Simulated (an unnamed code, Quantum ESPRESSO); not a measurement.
# Band edges of 1T-SbSBr, 1 layer under strain, part 2 of 2

Aim: band edges, gap and stiffness of 1T-SbSBr, 1 layer under biaxial strain.

Quantum ESPRESSO 7.5; plane-wave DFT, PBE, GBRV ultrasoft pseudopotentials; geometry by the unnamed code with PAW datasets.

So far: Set-up; Relaxation with the unnamed code.

**3. The script**

Under ESM bc1 levels count from the vacuum, or from the mean of the two vacuum levels where the sheet has a dipole, so band edges at unlike strains can be compared.

Level of this step: plane-wave DFT, PBE, GBRV ultrasoft pseudopotentials (Quantum ESPRESSO 7.5).

Contents of run.py:

```python
import json
import numpy as np
from ase import Atoms
from ase.calculators.espresso import Espresso, EspressoProfile

profile = EspressoProfile(command='mpirun -n 2 pw.x -nk 2', pseudo_dir='../pseudo')
pseudopotentials = {'Br': 'br_pbe_v1.4.uspp.F.UPF', 'S': 's_pbe_v1.4.uspp.F.UPF', 'Sb': 'sb_pbe_v1.4.uspp.F.UPF'}
system = {'ecutwfc': 40, 'ecutrho': 200, 'occupations': 'smearing', 'smearing': 'fd', 'degauss': 0.002}


def calculator(name, kpts, **extra):
    data = dict(control=dict(tprnfor=True, verbosity='high', disk_io='none'),
                system=system | extra,
                electrons=dict(conv_thr=1e-09, mixing_beta=0.4, mixing_mode='plain',
                               electron_maxstep=100))
    return Espresso(profile=profile, directory=name, pseudopotentials=pseudopotentials, kpts=kpts, input_data=data)


def centre(atoms):
    z = atoms.positions[:, 2]
    atoms.positions[:, 2] -= (z.max() + z.min()) / 2  # ESM wants the slab about z = 0
    return atoms

sheet = Atoms(
    ['Br', 'Sb', 'S'],
    scaled_positions=[
        [0.6666666667, 0.3333333333, 0.4052641041],
        [0.0000000000, 0.0000000000, 0.5139474132],
        [0.3333333333, 0.6666666667, 0.5914859753]],
    cell=[
        [3.990833418909, 0.000000000000, 0.000000000000],
        [-1.995416709454, 3.456163123047, 0.000000000000],
        [0.000000000000, 0.000000000000, 17.801754166600]],
    pbc=True)

rows = []
for strain in [-0.03, -0.015, 0.0, 0.015, 0.03]:
    atoms = sheet.copy()
    atoms.set_cell(sheet.cell.array * [[1 + strain], [1 + strain], [1]], scale_atoms=True)
    atoms = centre(atoms)
    atoms.calc = calculator(f's{strain:+.3f}', (12, 12, 1), assume_isolated='esm', esm_bc='bc1', nbnd=18)
    energy = atoms.get_potential_energy()
    levels = np.array([atoms.calc.get_eigenvalues(kpt=i) for i in range(len(atoms.calc.get_ibz_k_points()))])
    top, bottom = levels[:, 13].max(), levels[:, 14].min()
    direct = (levels[:, 14] - levels[:, 13]).min()
    rows.append([strain, energy, top, bottom, direct])
    print(f'strain {strain:+.3f}: E = {energy:.5f} eV, valence top {top:.3f}, conduction bottom {bottom:.3f}, '
          f'gap {bottom - top:.3f}, least direct gap {direct:.3f} eV')

x, energy, top, bottom, direct = np.array(rows).T
area = np.linalg.norm(np.cross(*sheet.cell[:2]))
stiffness = np.polyfit(x, energy, 2)[0] / area * 16.0218  # C11 + C12, heights clamped
print(f'valence and conduction edges move by {np.polyfit(x, top, 1)[0]:.2f} and {np.polyfit(x, bottom, 1)[0]:.2f} eV per unit biaxial strain')
print(f'C11 + C12 with clamped heights: {stiffness:.1f} N/m')
json.dump(dict(rows=rows, stiffness=stiffness), open('result.json', 'w'))
```

Launch:

```sh
OMP_NUM_THREADS=1 python run.py
```

What it wrote:

```text
strain -0.030: E = -3482.75813 eV, valence top -5.986, conduction bottom -4.538, gap 1.448, least direct gap 1.962 eV
strain -0.015: E = -3482.80738 eV, valence top -6.126, conduction bottom -4.694, gap 1.432, least direct gap 1.930 eV
strain +0.000: E = -3482.82383 eV, valence top -6.246, conduction bottom -4.840, gap 1.406, least direct gap 1.892 eV
strain +0.015: E = -3482.81092 eV, valence top -6.355, conduction bottom -4.978, gap 1.377, least direct gap 1.846 eV
strain +0.030: E = -3482.77176 eV, valence top -6.454, conduction bottom -5.108, gap 1.347, least direct gap 1.786 eV
valence and conduction edges move by -7.77 and -9.49 eV per unit biaxial strain
C11 + C12 with clamped heights: 76.0 N/m
```

The input that ASE wrote for the first run, and its log:

```
&CONTROL
   verbosity        = 'high'
   tprnfor          = .true.
   disk_io          = 'none'
   pseudo_dir       = '../pseudo'
/
&SYSTEM
   nbnd             = 18
   ecutwfc          = 40
   ecutrho          = 200
   occupations      = 'smearing'
   degauss          = 0.002
   smearing         = 'fd'
   assume_isolated  = 'esm'
   esm_bc           = 'bc1'
   ntyp             = 3
   nat              = 3
   ibrav            = 0
/
&ELECTRONS
   electron_maxstep = 100
   conv_thr         = 1e-09
   mixing_mode      = 'plain'
   mixing_beta      = 0.4
/
&IONS
/
&CELL
/
&FCP
/
&RISM
/
ATOMIC_SPECIES
Br 79.904 br_pbe_v1.4.uspp.F.UPF
Sb 121.76 sb_pbe_v1.4.uspp.F.UPF
S 32.06 s_pbe_v1.4.uspp.F.UPF

K_POINTS automatic
12 12 1  0 0 0

CELL_PARAMETERS angstrom
3.87110841634173 0.00000000000000 0.00000000000000
-1.93555420817038 3.35247822935559 0.00000000000000
0.00000000000000 0.00000000000000 17.80175416660000

ATOMIC_POSITIONS angstrom
Br 1.9355542084 1.1174927430 -1.6575379858  
Sb 0.0000000000 0.0000000000 0.2772155648  
S -0.0000000002 2.2349854863 1.6575379858
```

```text
Program PWSCF v.7.5 starts
[citation notice left out]

     Parallel version (MPI & OpenMP), running on       2 processor cores
     Number of MPI processes:                 2
     Threads/MPI process:                     1

     MPI processes distributed on     1 nodes
[... 1 line left out ...]

Warning: card &CELL ignored
Warning: card &FCP ignored
Warning: card &RISM ignored

     Current dimensions of program PWSCF are:
     Max number of different atomic species (ntypx) = 10
     Max number of k-points (npk) =  40000
     Max angular momentum in pseudopotentials (lmaxx) =  4
     Message from routine setup:
     using ibrav=0 with symmetry is DISCOURAGED, use correct ibrav instead

     K-points division:     npool     =       2
     Subspace diagonalization in iterative solution of the eigenvalue problem:
     a serial algorithm will be used

     G-vector sticks info
     --------------------
     sticks:   dense  smooth     PW     G-vecs:    dense   smooth      PW
     Sum         745     583    169                74707    53253    8533

     Using Slab Decomposition

     bravais-lattice index     =            0
     lattice parameter (alat)  =       7.3153  a.u.
     unit-cell volume          =    1559.0524 (a.u.)^3
     number of atoms/cell      =            3
     number of atomic types    =            3
     number of electrons       =        28.00
     number of Kohn-Sham states=           18
     kinetic-energy cutoff     =      40.0000  Ry
     charge density cutoff     =     200.0000  Ry
     scf convergence threshold =      1.0E-09
     mixing beta               =       0.4000
     number of iterations used =            8  plain     mixing
     Exchange-correlation=  SLA  PW   PBX  PBC
                           (   1   4   3   4   0   0   0)

     Effective Screening Medium Method
     =================================
     Boundary Conditions: Vacuum-Slab-Vacuum
     total charge in unit cell        =   0.0000
     grid points for fit at edges     =        4

[... 10 lines left out ...]
     PseudoPot. # 1 for Br read from file:
     ../pseudo/br_pbe_v1.4.uspp.F.UPF
     Pseudo is Ultrasoft + core correction, Zval =  7.0
     Generated by new atomic code, or converted to UPF format
     Using radial grid of  879 points,  6 beta functions with:
                l(1) =   0
                l(2) =   0
                l(3) =   1
                l(4) =   1
                l(5) =   2
                l(6) =   2
     Q(r) pseudized with  8 coefficients,  rinner =    1.100   1.100   1.100
                                                       1.100   1.100

     PseudoPot. # 2 for Sb read from file:
     ../pseudo/sb_pbe_v1.4.uspp.F.UPF
     Pseudo is Ultrasoft + core correction, Zval = 15.0
     Generated by new atomic code, or converted to UPF format
     Using radial grid of  891 points,  6 beta functions with:
                l(1) =   0
[... 505 lines left out ...]

          k = 0.0000 0.0000 0.0000 (  6685 PWs)   bands (ev):

   -35.1097 -35.1097 -35.1032 -35.0943 -35.0943 -20.8876 -19.4002 -13.5266
    -8.3520  -7.9542  -7.9542  -7.3843  -7.3843  -6.5194  -4.5381  -3.3911
    -3.3911  -0.6186

     occupation numbers
     1.0000   1.0000   1.0000   1.0000   1.0000   1.0000   1.0000   1.0000
     1.0000   1.0000   1.0000   1.0000   1.0000   1.0000   0.0000   0.0000
     0.0000   0.0000

[... 144 lines left out ...]

     the Fermi energy is    -5.2435 ev

!    total energy              =    -255.97802390 Ry
     estimated scf accuracy    <          2.6E-11 Ry
     smearing contrib. (-TS)   =      -0.00000000 Ry
     internal energy E=F+TS    =    -255.97802390 Ry

     The total energy is F=E-TS. E is the sum of the following terms:
     one-electron contribution =     492.88336045 Ry
     hartree contribution      =    -245.56771706 Ry
     xc contribution           =     -78.60678232 Ry
     ewald contribution        =    -424.68688497 Ry

     convergence has been achieved in  21 iterations

     negative rho (up, down):  1.694E-04 0.000E+00

     Forces acting on atoms (cartesian axes, Ry/au):

     atom    1 type  1   force =     0.00000000    0.00000000   -0.01222387
     atom    2 type  2   force =     0.00000000   -0.00000000   -0.00803908
     atom    3 type  3   force =     0.00000000    0.00000000    0.02025474
     The non-local contrib.  to forces
     atom    1 type  1   force =     0.00000000    0.00000000   -0.01979592
     atom    2 type  2   force =     0.00000000   -0.00000000    0.38504064
     atom    3 type  3   force =     0.00000000    0.00000000   -0.23536999
     The ionic contribution  to forces
     atom    1 type  1   force =    -0.00000000    0.00000000  -37.76945287
     atom    2 type  2   force =    -0.00000000    0.00000000    6.40004892
     atom    3 type  3   force =     0.00000000   -0.00000000   31.36940395
     The local contribution  to forces
     atom    1 type  1   force =    -0.00000001    0.00000000   37.79753534
     atom    2 type  2   force =     0.00000000    0.00000000   -6.79184093
     atom    3 type  3   force =     0.00000000   -0.00000000  -31.12648167
     The core correction contribution to forces
     atom    1 type  1   force =     0.00000000   -0.00000000   -0.02052498
     atom    2 type  2   force =    -0.00000000    0.00000000   -0.00129694
     atom    3 type  3   force =    -0.00000000    0.00000000    0.01270246
     The Hubbard contrib.    to forces
     atom    1 type  1   force =     0.00000000    0.00000000    0.00000000
     atom    2 type  2   force =     0.00000000    0.00000000    0.00000000
     atom    3 type  3   force =     0.00000000    0.00000000    0.00000000
     The SCF correction term to forces
     atom    1 type  1   force =     0.00000000    0.00000000    0.00001457
     atom    2 type  2   force =    -0.00000000   -0.00000000    0.00000924
     atom    3 type  3   force =    -0.00000000   -0.00000000   -0.00000002

     Total force =     0.024986     Total SCF correction =     0.000017
     Message from routine punch:
     Nothing written, as per user request (disk_io='none')

[... 1 line left out ...]

[... 1 line left out ...]

[... 1 line left out ...]

[... 3 lines left out ...]

[... 1 line left out ...]

[... 2 lines left out ...]

[... 1 line left out ...]

[... 1 line left out ...]

=------------------------------------------------------------------------------=
   JOB DONE.
=------------------------------------------------------------------------------=
```

This step gave:

- biaxial stiffness: 76.02 N/m

Table of band edge from the vacuum level by biaxial strain:

```
biaxial strain (%)  valence top (eV)  conduction bottom (eV)
             -3.00             -5.99                   -4.54
             -1.50             -6.13                   -4.69
              0.00             -6.25                   -4.84
              1.50             -6.36                   -4.98
              3.00             -6.45                   -5.11
```

The gap by biaxial strain:

```
biaxial strain (%)  on the mesh (eV)  least direct (eV)
             -3.00              1.45               1.96
             -1.50              1.43               1.93
              0.00              1.41               1.89
              1.50              1.38               1.85
              3.00              1.35               1.79
```

Energy over the lowest against biaxial strain:

```
biaxial strain (%)  energy over the lowest (meV)
             -3.00                          65.7
             -1.50                          16.4
              0.00                             0
              1.50                          12.9
              3.00                          52.1
```

**4. The script: vdW-DF-cx, GBRV ultrasoft**

Level of this step: plane-wave DFT, vdW-DF-cx, GBRV ultrasoft pseudopotentials made under PBE (Quantum ESPRESSO 7.5). input_dft overrides the functional of the files.

run.py, as its differences from the input of step 3:

```diff
@@ -7,3 +7,3 @@
 pseudopotentials = {'Br': 'br_pbe_v1.4.uspp.F.UPF', 'S': 's_pbe_v1.4.uspp.F.UPF', 'Sb': 'sb_pbe_v1.4.uspp.F.UPF'}
-system = {'ecutwfc': 40, 'ecutrho': 200, 'occupations': 'smearing', 'smearing': 'fd', 'degauss': 0.002}
+system = {'ecutwfc': 40, 'ecutrho': 200, 'input_dft': 'vdw-df-cx', 'occupations': 'smearing', 'smearing': 'fd', 'degauss': 0.002}
```

Launch:

```sh
OMP_NUM_THREADS=1 python run.py
```

What it wrote:

```text
strain -0.030: E = -3477.16207 eV, valence top -6.102, conduction bottom -4.664, gap 1.438, least direct gap 1.953 eV
strain -0.015: E = -3477.18064 eV, valence top -6.237, conduction bottom -4.816, gap 1.421, least direct gap 1.919 eV
strain +0.000: E = -3477.16774 eV, valence top -6.353, conduction bottom -4.959, gap 1.394, least direct gap 1.879 eV
strain +0.015: E = -3477.12681 eV, valence top -6.458, conduction bottom -5.094, gap 1.365, least direct gap 1.832 eV
strain +0.030: E = -3477.06088 eV, valence top -6.554, conduction bottom -5.221, gap 1.333, least direct gap 1.773 eV
valence and conduction edges move by -7.51 and -9.28 eV per unit biaxial strain
C11 + C12 with clamped heights: 72.7 N/m
```

Read from the output:

* biaxial stiffness: 72.66 N/m

Band edge from the vacuum level against biaxial strain:

```
biaxial strain (%)  valence top (eV)  conduction bottom (eV)
             -3.00             -6.10                   -4.66
             -1.50             -6.24                   -4.82
              0.00             -6.35                   -4.96
              1.50             -6.46                   -5.09
              3.00             -6.55                   -5.22
```

Gap against biaxial strain:

```
biaxial strain (%)  on the mesh (eV)  least direct (eV)
             -3.00              1.44               1.95
             -1.50              1.42               1.92
              0.00              1.39               1.88
              1.50              1.36               1.83
              3.00              1.33               1.77
```

Table of energy over the lowest by biaxial strain:

```
biaxial strain (%)  energy over the lowest (meV)
             -3.00                          18.6
             -1.50                             0
              0.00                          12.9
              1.50                          53.8
              3.00                           120
```

**5. By hand**

Under equal strain ε in the plane, E = A (C11 + C12) ε². From the points at ±1.5 %: d²E/dε² = (16.45 + 12.91 − 2 × 0.00) meV / 0.015² = 130 eV, and 130/(2 × 13.793 Å²) × 16.02 = 76 N/m.

**6. Results**

| Quantity | Value |
| --- | --- |
| C11 + C12, heights clamped, PBE, GBRV ultrasoft | 76 N/m |
| gap on the mesh at zero strain, PBE, GBRV ultrasoft | 1.41 eV |
| valence top below the mean of the two vacuum levels at zero strain, PBE, GBRV ultrasoft | 6.25 eV |
| shift of the valence top per unit biaxial strain, PBE, GBRV ultrasoft | -7.8 eV |
| shift of the conduction bottom per unit biaxial strain, PBE, GBRV ultrasoft | -9.5 eV |
| C11 + C12, heights clamped, vdW-DF-cx, GBRV ultrasoft (made under PBE) | 73 N/m |
| gap on the mesh at zero strain, vdW-DF-cx, GBRV ultrasoft (made under PBE) | 1.39 eV |
| valence top below the mean of the two vacuum levels at zero strain, vdW-DF-cx, GBRV ultrasoft (made under PBE) | 6.35 eV |
| shift of the valence top per unit biaxial strain, vdW-DF-cx, GBRV ultrasoft (made under PBE) | -7.5 eV |
| shift of the conduction bottom per unit biaxial strain, vdW-DF-cx, GBRV ultrasoft (made under PBE) | -9.3 eV |

What this shows: The sheet's biaxial stiffness comes to 76 N/m and its gap at zero strain to 1.41 eV (PBE, GBRV ultrasoft). From −3 % to +3 % the gap on the mesh goes from 1.45 to 1.35 eV; it is indirect at every strain. Heights are clamped under strain, which makes a sheet with several atomic planes too stiff. Zero strain is the PBE cell; under vdW-DF-cx the energy is lowest near -1.4 %, so its stiffness is taken away from its own minimum. Semilocal gaps are too small. The sheet carries a dipole, so the two faces have unlike vacuum levels and the zero lies between them. Spin-orbit coupling is left out; depending on the atoms that carry the levels of interest, it can split and shift them by tens to hundreds of meV.

[Logs are printed without paths, hosts, clocks, repeated set-up lines and the standing remarks that a program may print on its own settings, such as how far it seeks lower states.]

[Hosts, paths, dates, database ids (printed as entryN), source tags and the programs' standing remarks are cut or masked in the printed files.]

[Maps of the electrostatic potential energy from the unnamed code leave out the sawtooth potential of an applied field or a dipole correction, so their vacuum need not be flat; planar profiles and work functions include it.]
